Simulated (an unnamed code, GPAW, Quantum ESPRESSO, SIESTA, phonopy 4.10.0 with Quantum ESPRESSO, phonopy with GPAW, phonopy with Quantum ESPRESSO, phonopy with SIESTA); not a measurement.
# K3SBr (Pm-3m): frozen phonons in the unit cell

Wanted: relaxed cell and Γ modes of K3SBr (Pm-3m), from more than one program.

Method: DFT LDA, plane waves, GBRV ultrasoft pseudopotentials (first level), in Quantum ESPRESSO 7.5.

The structure was built from a prototype and need not be the compound's stable phase.

## (1) Set-up

The structure is cubic, space group Pm-3m (No. 221). The conventional cell has a = 6.118 Å, b = 6.118 Å, c = 6.118 Å, α = 90.00°, β = 90.00°, γ = 90.00°. Nearest to Br lie 12 K at 4.33 Å. S has 6 K at 3.06 Å nearest. K has 2 S at 3.06 Å nearest. Farther neighbours and most contacts between anions are not listed.

## (2) A first look

A cheap run with smearing and empty bands tells whether the crystal has a gap, which sets the smearing width and the k meshes later on.

This step: DFT PBEsol, scalar-relativistic, plane waves, PAW; PAW set soft_1 (unnamed code).

Input file input.yaml:

```yaml
crystal:
  lattice:
    - [6.118, 0.0, 0.0]
    - [0.0, 6.118, 0.0]
    - [0.0, 0.0, 6.118]
  atoms:
    - { symbol: Br, position: [0.0, 0.0, 0.0] }
    - { symbol: S, position: [0.5, 0.5, 0.5] }
    - { symbol: K, position: [0.5, 0.5, 0.0] }
    - { symbol: K, position: [0.5, 0.0, 0.5] }
    - { symbol: K, position: [0.0, 0.5, 0.5] }
kpoints:
  mp_grid: { grid: [4, 4, 4] }
hamiltonian:
  xc: pbesol
  pseudopotentials: { kind: paw, paw: { folder: soft_1 }, xc_functional: pbe }
scf:
  occupations: { method: gaussian, width: 0.1 }
output:
  forces: true
  stress: true
  eigenvalues: true
```

Started as:

```bash
> dft run input.yaml --threads 4 --pin off --max-ram 9216MiB --backend cpu --events-out ev --progress --plain --runs-dir out
```

Numbers of over 12 decimals in the logs are rounded to 6 here.

What it wrote:

```text
Engine: dft, aarch64-unknown-linux-gnu
Pseudopotentials: kind: paw
Pseudopotential: Br, paw, valence charge 7, recommended cutoff 420 eV (normal), soft_1/Br.paw
Pseudopotential: S, paw, valence charge 6, recommended cutoff 420 eV (normal), soft_1/S.paw
Pseudopotential: K, paw, valence charge 9, recommended cutoff 420 eV (normal), soft_1/K.paw
Functional definition: PBEsol
  exchange = pbesol_x
  correlation = pbesol_c
Crystal: 5 atoms, lattice volume = 228.996 Å³
Basis set: ecut = 420 eV, 4457 PW (Γ), exchange–correlation on 90×90×90 points (8 copies of the dense FFT grid, shifted against one another)
Bands: 25, of which v1, the nominal top of the filled ones, is band 20 counted from 1 (19 counted from 0)
Symmetry: 48 space group operations
Space group: Pm-3m (ITA 221), of the structure as read, at distance tolerance 6.1e-5 Å
k-points: 10 of 64
Non-local potential: Br, projectors of the file, l = 0: 2, l = 1: 2, l = 2: 2
[...]
Σ components = -8175.352963   (vs F -8175.352963, Δ=0.00e0)
--- Forces (eV/Å), atoms counted from 1 ---
  atom   1  Br    -0.00000000     0.00000000    -0.00000000
  atom   2  S      0.00000000    -0.00000000     0.00000000
  atom   3  K     -0.00000000     0.00000000     0.00000000
  atom   4  K      0.00000000    -0.00000000     0.00000000
  atom   5  K      0.00000000    -0.00000000     0.00000000
  max |Σ_I F_I| component: 3.96e-29 eV/Å
--- Stress (GPa, compression-positive) ---
       -1.138084       0.000000       0.000000
        0.000000      -1.138084       0.000000
        0.000000       0.000000      -1.138084
  P = ⅓ Tr σ = -1.1381 GPa (-11.381 kbar)
--- Band table (eV; the first three rows and the last of 10) ---
  k-point 0: bands = [... 16 lower, -0.4558, 1.1646, 1.1646, 1.1646, 2.8669, 5.1184, 5.1184, 5.9922]
  k-point 1: bands = [... 16 lower, -0.4542, 0.8056, 1.1264, 1.1264, 3.3743, 5.1884, 5.3973, 6.1421]
  k-point 2: bands = [... 16 lower, -0.4524, 0.5092, 1.0892, 1.0892, 4.2497, 4.6194, 5.8450, 6.3608]
  k-point 9: bands = [... 16 lower, -0.5382, 0.4494, 0.4494, 0.4494, 5.7564, 5.7887, 5.7887, 5.7887]
[key lines of the parts left out:]
SCF converged after 10 iterations
Free energy (F): -8175.352963 eV
Fermi energy:    2.018968 eV
```

The job ended after 1.2 s (4 threads of Arm Neoverse V1, shared host; peak memory 0.49 GiB).

Numbers from this step:

```yaml
pressure: -1.138 GPa
gap_on_the_k_mesh: 1.702 eV
volume_per_atom: 45.80 Å³
```

A gap of 1.7 eV opens on this mesh, so the crystal is taken as an insulator; the start stands at -1.1 GPa.

## (3) Relaxing the cell, Quantum ESPRESSO LDA

A level has its own equilibrium cell, which is sought here; levels that aren't relaxed below take the first one's cell. Plane waves with GBRV ultrasoft potentials: the basis doesn't move with the atoms and converges with the cutoff.

This step: DFT LDA, plane waves, GBRV ultrasoft pseudopotentials (Quantum ESPRESSO 7.5).

Input file relax.py:

```python
import os
import numpy as np
from ase.io import read, write
from ase.calculators.espresso import Espresso, EspressoProfile
from ase.constraints import FixSymmetry
from ase.optimize import BFGS
from ase.filters import FrechetCellFilter

def calculator(label):
    return Espresso(profile=EspressoProfile(command='mpirun -n 4 pw.x -nk 4', pseudo_dir=os.path.abspath('pseudo')), directory=label,
                    pseudopotentials={'Br': 'Br.upf', 'S': 'S.upf', 'K': 'K.upf'}, kpts=(4, 4, 4),
                    input_data=dict(ecutwfc=54.0, ecutrho=324.0, occupations='smearing', smearing='gaussian', degauss=0.002, conv_thr=1e-10,
                                    mixing_beta=0.7, electron_maxstep=200, tprnfor=True, tstress=True, disk_io='none'))

atoms = read('POSCAR')
atoms.set_constraint(FixSymmetry(atoms, symprec=1e-3))
atoms.calc = calculator('relax')
opt = BFGS(FrechetCellFilter(atoms), trajectory='relax.traj')
if not opt.run(fmax=0.002, steps=80):
    raise RuntimeError('relaxation not converged')
print('cell', atoms.cell.cellpar().round(4), 'volume per atom', round(atoms.get_volume() / len(atoms), 4))
```

Input file POSCAR:

```
Br S  K 
 1.0000000000000000
     6.1180000000000003    0.0000000000000000    0.0000000000000000
     0.0000000000000000    6.1180000000000003    0.0000000000000000
     0.0000000000000000    0.0000000000000000    6.1180000000000003
 Br  S   K  
   1   1   3
Direct
  0.0000000000000000  0.0000000000000000  0.0000000000000000
  0.4999999999999999  0.4999999999999999  0.4999999999999999
  0.4999999999999999  0.4999999999999999  0.0000000000000000
  0.4999999999999999  0.0000000000000000  0.4999999999999999
  0.0000000000000000  0.4999999999999999  0.4999999999999999
```

Started as:

```bash
> python relax.py
```

What it wrote:

```text
[clock times left out]
Step          Energy          fmax
BFGS:    0    -3292.052507        0.533374
BFGS:    1    -3292.064490        0.522234
BFGS:    2    -3292.275991        0.174268
BFGS:    3    -3292.294468        0.044854
BFGS:    4    -3292.296087        0.002619
BFGS:    5    -3292.295943        0.000035
cell [ 5.7751  5.7751  5.7751 90.     90.     90.    ] volume per atom 38.5217
```

The steps of the relaxation:

```tsv
step	energy less that of the first step (eV)	volume (Å³)
1	0.0000	229.00
2	-0.0120	227.95
3	-0.2235	202.18
4	-0.2420	190.38
5	-0.2436	192.74
6	-0.2434	192.61
```

```tsv
conventional cell, symmetrised	before	after	change
a (Å)	6.118	5.775	-5.6 %
b (Å)	6.118	5.775	-5.6 %
c (Å)	6.118	5.775	-5.6 %
volume (Å³/atom)	45.80	38.52	-15.9 %
```

The relaxed structure:

```
CELL_PARAMETERS angstrom
5.77509 0.00000 0.00000
0.00000 5.77509 0.00000
0.00000 0.00000 5.77509
ATOMIC_POSITIONS crystal
Br 0.00000 0.00000 0.00000
S 0.50000 0.50000 0.50000
K 0.50000 0.50000 0.00000
K 0.50000 0.00000 0.50000
K 0.00000 0.50000 0.50000
```

Worked out from the results:

| Property | Result |
| --- | --- |
| volume per atom | 38.52 Å³ |

The cutoff is raised for this step, since the stress converges more slowly than the forces and a low one would shrink the cell.

## (4) Displaced cells, Quantum ESPRESSO LDA (own cell)

At the zone centre all cells move alike, so single atoms of the unit cell are moved, by 0.02 Å along the few directions that symmetry leaves unlike.

Input file forces.py:

```python
import os
import numpy as np
from ase.io import read, write
from ase.calculators.espresso import Espresso, EspressoProfile
from glob import glob

def calculator(label):
    return Espresso(profile=EspressoProfile(command='mpirun -n 4 pw.x -nk 4', pseudo_dir=os.path.abspath('pseudo')), directory=label,
                    pseudopotentials={'Br': 'Br.upf', 'S': 'S.upf', 'K': 'K.upf'}, kpts=(4, 4, 4),
                    input_data=dict(ecutwfc=40.0, ecutrho=240.0, occupations='smearing', smearing='gaussian', degauss=0.002, conv_thr=1e-10,
                                    mixing_beta=0.7, electron_maxstep=200, tprnfor=True, tstress=False, disk_io='none'))

forces = []
for name in sorted(glob('POSCAR-*')):
    atoms = read(name, format='vasp')
    atoms.calc = calculator(name.replace('POSCAR', 'disp'))
    forces.append(atoms.get_forces())
    print(name, 'energy', round(atoms.get_potential_energy(), 6), 'eV  largest force', round(float(abs(forces[-1]).max()), 5), 'eV/A', flush=True)
np.save('forces.npy', np.array(forces))
```

Input file POSCAR:

```
Br S  K 
 1.0000000000000000
     5.7750851999999986    0.0000000000000000    0.0000000000000000
     0.0000000000000000    5.7750851999999986    0.0000000000000000
     0.0000000000000000    0.0000000000000000    5.7750851999999986
 Br  S   K  
   1   1   3
Direct
  0.0000000000000000  0.0000000000000000  0.0000000000000000
  0.5000000000000000  0.5000000000000000  0.5000000000000000
  0.5000000000000000  0.5000000000000000  0.0000000000000000
  0.5000000000000000  0.0000000000000000  0.5000000000000000
  0.0000000000000000  0.5000000000000000  0.5000000000000000
```

Input file displace.py:

```python
import phonopy
from phonopy.interface.calculator import read_crystal_structure, write_supercells_with_displacements

cell, info = read_crystal_structure('POSCAR', interface_mode='vasp')
ph = phonopy.Phonopy(cell, supercell_matrix=[1, 1, 1], primitive_matrix='P')
ph.generate_displacements(distance=0.02)
write_supercells_with_displacements('vasp', ph.supercell, ph.supercells_with_displacements)
ph.save('phonopy_disp.yaml')
print(len(ph.supercells_with_displacements), 'displaced supercells of', len(ph.supercell), 'atoms')
```

Started as:

```bash
> python displace.py
> python forces.py
```

What it wrote:

```text
POSCAR-001 energy -3292.199594 eV  largest force 0.00801 eV/A
POSCAR-002 energy -3292.198632 eV  largest force 0.08886 eV/A
POSCAR-003 energy -3292.199047 eV  largest force 0.0771 eV/A
```

The largest force components lie between 0.0080 and 0.089 eV/Å. The forces are taken at 40 Ry, well under the cutoff of the relaxation, so they carry a larger basis error.

## (5) Force constants by phonopy, Quantum ESPRESSO LDA (own cell)

Forces over shifts give the constants, symmetry fills in the rest, and the drift of the forces is removed so that the acoustic modes vanish at Γ.

Input file phonons.py:

```python
import numpy as np
import phonopy

ph = phonopy.load('phonopy_disp.yaml', produce_fc=False, is_nac=False)
f = np.load('forces.npy')
ph.forces = f - f.mean(axis=1, keepdims=True)
ph.produce_force_constants()
ph.symmetrize_force_constants()
ph.run_qpoints([[0, 0, 0]])
print('THz', np.round(ph.qpoints.frequencies[0], 3))
ph.set_irreps([0, 0, 0], degeneracy_tolerance=0.05)
ph.show_irreps()
```

Started as:

```bash
> python phonons.py
```

What it wrote:

```text
THz [-1.743 -1.743 -1.743 -1.333 -1.333 -1.333 -0.     0.     0.     2.517
  2.517  2.517  7.985  7.985  7.985]

-------------------------------
  Irreducible representations
-------------------------------
q-point: [0. 0. 0.]
Point group: m-3m
Point group at q-point: m-3m

Original rotation matrices:

     1         2         3         4         5         6
 --------  --------  --------  --------  --------  --------
  1  0  0  -1  0  0   0 -1  0   0  1  0  -1  0  0   1  0  0
  0  1  0   0 -1  0   1  0  0  -1  0  0   0 -1  0   0  1  0
  0  0  1   0  0 -1   0  0  1   0  0 -1   0  0  1   0  0 -1

     7         8         9        10        11        12
 --------  --------  --------  --------  --------  --------
  0  1  0   0 -1  0   1  0  0  -1  0  0   0 -1  0   0  1  0
 -1  0  0   1  0  0   0 -1  0   0  1  0  -1  0  0   1  0  0
  0  0  1   0  0 -1   0  0 -1   0  0  1   0  0 -1   0  0  1

    13        14        15        16        17        18
 --------  --------  --------  --------  --------  --------
 -1  0  0   1  0  0   0  1  0   0 -1  0   0  0  1   0  0 -1
  0  1  0   0 -1  0   1  0  0  -1  0  0   1  0  0  -1  0  0
  0  0 -1   0  0  1   0  0 -1   0  0  1   0  1  0   0 -1  0

    19        20        21        22        23        24
 --------  --------  --------  --------  --------  --------
  0  0  1   0  0 -1   0  0  1   0  0 -1   0  0  1   0  0 -1
  0 -1  0   0  1  0  -1  0  0   1  0  0   0  1  0   0 -1  0
  1  0  0  -1  0  0   0 -1  0   0  1  0  -1  0  0   1  0  0

    25        26        27        28        29        30
 --------  --------  --------  --------  --------  --------
  0  0 -1   0  0  1   0  0 -1   0  0  1   0  0 -1   0  0  1
  1  0  0  -1  0  0   0 -1  0   0  1  0  -1  0  0   1  0  0
  0 -1  0   0  1  0  -1  0  0   1  0  0   0  1  0   0 -1  0

    31        32        33        34        35        36
 --------  --------  --------  --------  --------  --------
  0  0 -1   0  0  1   0  1  0   0 -1  0   1  0  0  -1  0  0
[...]
37        38        39        40        41        42
 --------  --------  --------  --------  --------  --------
[...]
43        44        45        46        47        48
 --------  --------  --------  --------  --------  --------
[...]
Transformation matrix:

 1.000  0.000  0.000
 0.000  1.000  0.000
 0.000  0.000  1.000

Rotation matrices after transformation matrix:

     E         i        C4        S4       C4^2       sgh
 --------  --------  --------  --------  --------  --------
[...]
C4        S4       C4^2       sgh       C2        sgd
 --------  --------  --------  --------  --------  --------
[...]
C4^2       sgh       C2        sgd       C3        S6
 --------  --------  --------  --------  --------  --------
[...]
C2        sgd       C3        S6        C4        S4
 --------  --------  --------  --------  --------  --------
[...]
C3        S6        C2        sgd       C3        S6
 --------  --------  --------  --------  --------  --------
[...]
C4        S4        C3        S6        C4        S4
 --------  --------  --------  --------  --------  --------
[...]
0  1  0   0 -1  0   0  0  1   0  0 -1   0  0  1   0  0 -1
  1  0  0  -1  0  0   1  0  0  -1  0  0   0 -1  0   0  1  0

    C3        S6        C2        sgd       C3        S6
 --------  --------  --------  --------  --------  --------
  0 -1  0   0  1  0  -1  0  0   1  0  0   0 -1  0   0  1  0
  0  0  1   0  0 -1   0  0  1   0  0 -1   0  0 -1   0  0  1
 -1  0  0   1  0  0   0  1  0   0 -1  0   1  0  0  -1  0  0

    C2        sgd       C3        S6        C4        S4
 --------  --------  --------  --------  --------  --------
 -1  0  0   1  0  0   0  1  0   0 -1  0   1  0  0  -1  0  0
  0  0 -1   0  0  1   0  0 -1   0  0  1   0  0 -1   0  0  1
  0 -1  0   0  1  0  -1  0  0   1  0  0   0  1  0   0 -1  0

Character table:

  1 (  -1.743): T1u
    ( 3,   0.0) ( 3, 180.0) ( 1,   0.0) ( 1, 180.0) ( 1, 180.0) ( 1,   0.0)
    ( 1,   0.0) ( 1, 180.0) ( 1, 180.0) ( 1,   0.0) ( 1, 180.0) ( 1,   0.0)
    ( 1, 180.0) ( 1,   0.0) ( 1, 180.0) ( 1,   0.0) ( 0,   0.0) ( 0,   0.0)
    ( 1, 180.0) ( 1,   0.0) ( 0,   0.0) ( 0,   0.0) ( 1,   0.0) ( 1, 180.0)
    ( 0,   0.0) ( 0,   0.0) ( 1, 180.0) ( 1,   0.0) ( 0,   0.0) ( 0,   0.0)
    ( 1,   0.0) ( 1, 180.0) ( 0,   0.0) ( 0,   0.0) ( 1,   0.0) ( 1, 180.0)
    ( 0,   0.0) ( 0,   0.0) ( 1, 180.0) ( 1,   0.0) ( 0,   0.0) ( 0,   0.0)
    ( 1, 180.0) ( 1,   0.0) ( 0,   0.0) ( 0,   0.0) ( 1,   0.0) ( 1, 180.0)

  4 (  -1.333): T2u
    ( 3,   0.0) ( 3, 180.0) ( 1, 180.0) ( 1,   0.0) ( 1, 180.0) ( 1,   0.0)
    ( 1, 180.0) ( 1,   0.0) ( 1, 180.0) ( 1,   0.0) ( 1,   0.0) ( 1, 180.0)
    ( 1, 180.0) ( 1,   0.0) ( 1,   0.0) ( 1, 180.0) ( 0,   0.0) ( 0,   0.0)
    ( 1,   0.0) ( 1, 180.0) ( 0,   0.0) ( 0,   0.0) ( 1, 180.0) ( 1,   0.0)
    ( 0,   0.0) ( 0,   0.0) ( 1,   0.0) ( 1, 180.0) ( 0,   0.0) ( 0,   0.0)
    ( 1, 180.0) ( 1,   0.0) ( 0,   0.0) ( 0,   0.0) ( 1, 180.0) ( 1,   0.0)
    ( 0,   0.0) ( 0,   0.0) ( 1,   0.0) ( 1, 180.0) ( 0,   0.0) ( 0,   0.0)
    ( 1,   0.0) ( 1, 180.0) ( 0,   0.0) ( 0,   0.0) ( 1, 180.0) ( 1,   0.0)

  7 (  -0.000): T1u
[...]
10 (   2.517): T1u
[...]
13 (   7.985): T1u
    ( 3,   0.0) ( 3, 180.0) ( 1,   0.0) ( 1, 180.0) ( 1, 180.0) ( 1,   0.0)
    ( 1,   0.0) ( 1, 180.0) ( 1, 180.0) ( 1,   0.0) ( 1, 180.0) ( 1,   0.0)
    ( 1, 180.0) ( 1,   0.0) ( 1, 180.0) ( 1,   0.0) ( 0,   0.0) ( 0,   0.0)
    ( 1, 180.0) ( 1,   0.0) ( 0,   0.0) ( 0,   0.0) ( 1,   0.0) ( 1, 180.0)
    ( 0,   0.0) ( 0,   0.0) ( 1, 180.0) ( 1,   0.0) ( 0,   0.0) ( 0,   0.0)
    ( 1,   0.0) ( 1, 180.0) ( 0,   0.0) ( 0,   0.0) ( 1,   0.0) ( 1, 180.0)
    ( 0,   0.0) ( 0,   0.0) ( 1, 180.0) ( 1,   0.0) ( 0,   0.0) ( 0,   0.0)
    ( 1, 180.0) ( 1,   0.0) ( 0,   0.0) ( 0,   0.0) ( 1,   0.0) ( 1, 180.0)
```

Numbers from this step:

- highest optical zone-centre mode (no LO-TO term): 266.4 cm⁻¹
- lowest optical zone-centre mode: -58.13 cm⁻¹

No LO-TO term; unit eigenvectors of the mass-weighted matrix. Modes at Γ, with each element's share of the kinetic energy (negative means imaginary):

```tsv
mode	frequency (cm⁻¹)	symmetry	Br %	S %	K %
1	-58.1	T1u	51	0	49
2	-58.1	T1u	51	0	49
3	-58.1	T1u	51	0	49
4	-44.5	T2u	0	0	100
5	-44.5	T2u	0	0	100
6	-44.5	T2u	0	0	100
7	0.0	T1u	35	14	51
8	0.0	T1u	35	14	51
9	0.0	T1u	35	14	51
10	84.0	T1u	14	37	50
11	84.0	T1u	14	37	50
12	84.0	T1u	14	37	50
13	266.4	T1u	0	49	51
14	266.4	T1u	0	49	51
15	266.4	T1u	0	49	51
```

Displacements in mode 3 (-58.1 cm⁻¹), the largest set to 1:
```
Br1 -0.21  1.00 -0.84
S2   0.00  0.02 -0.02
K3   0.21 -0.98  0.08
K4   0.21 -0.09  0.82
K5   0.02 -0.98  0.82
```

Displacements in mode 10 (84.0 cm⁻¹), the largest set to 1:
```
Br1  0.08  0.19 -0.39
S2  -0.20 -0.49  1.00
K3   0.09  0.21  0.85
K4   0.09 -0.42 -0.44
K5  -0.17  0.21 -0.44
```

The lowest optical mode at Γ is imaginary, 58i cm⁻¹.

## (6) Relaxing the cell, GPAW LDA

A level has its own equilibrium cell, which is sought here; levels that aren't relaxed below take the first one's cell. Plane waves don't move with the atoms and converge with the cutoff; the PAW setups add fixed atomic parts.

This step: DFT LDA, scalar-relativistic, plane waves, GPAW PAW setups (GPAW 26.7.0).

Input file relax.py:

```python
import os
import numpy as np
from ase.io import read, write
from gpaw import GPAW, PW, FermiDirac
from ase.constraints import FixSymmetry
from ase.optimize import BFGS
from ase.filters import FrechetCellFilter

def calculator(label):
    return GPAW(mode=PW(650), xc='LDA', kpts={'size': (4, 4, 4), 'gamma': True}, occupations=FermiDirac(0.01),
                convergence={'forces': 1e-4, 'density': 1e-7}, maxiter=200, txt=label + '.txt')

atoms = read('POSCAR')
atoms.set_constraint(FixSymmetry(atoms, symprec=1e-3))
atoms.calc = calculator('relax')
opt = BFGS(FrechetCellFilter(atoms), trajectory='relax.traj')
if not opt.run(fmax=0.002, steps=80):
    raise RuntimeError('relaxation not converged')
print('cell', atoms.cell.cellpar().round(4), 'volume per atom', round(atoms.get_volume() / len(atoms), 4))
```

POSCAR is that of step 4.

Started as:

```bash
> mpirun -n 4 gpaw python relax.py
```

What it wrote:

```text
[clock times left out]
Step          Energy          fmax
BFGS:    0      -16.898147        0.002262
BFGS:    1      -16.898147        0.002188
BFGS:    2      -16.898150        0.000008
cell [ 5.7762  5.7762  5.7762 90.     90.     90.    ] volume per atom 38.5444
cell [ 5.7762  5.7762  5.7762 90.     90.     90.    ] volume per atom 38.5444
cell [ 5.7762  5.7762  5.7762 90.     90.     90.    ] volume per atom 38.5444
cell [ 5.7762  5.7762  5.7762 90.     90.     90.    ] volume per atom 38.5444
```

Hardware: 4 MPI ranks.

Little changed from the start: no atom moved by 0.005 Å and no cell edge by 0.1 %.

Worked out from the results:

```
volume per atom : 38.54 Å³
```

Its volume is 0.1 % above that of the first level. The cutoff is raised for this step, since the stress converges more slowly than the forces and a low one would shrink the cell.

[end of part 1 of 3]

[Host names and launcher messages were left out of these logs when they were recorded.]

[Logs are printed without paths, hosts, clocks, repeated set-up lines and the standing remarks that a program may print on its own settings, such as how far it seeks lower states.]

[Hosts, paths, dates, database ids (printed as entryN), source tags and the programs' standing remarks are cut or masked in the printed files.]
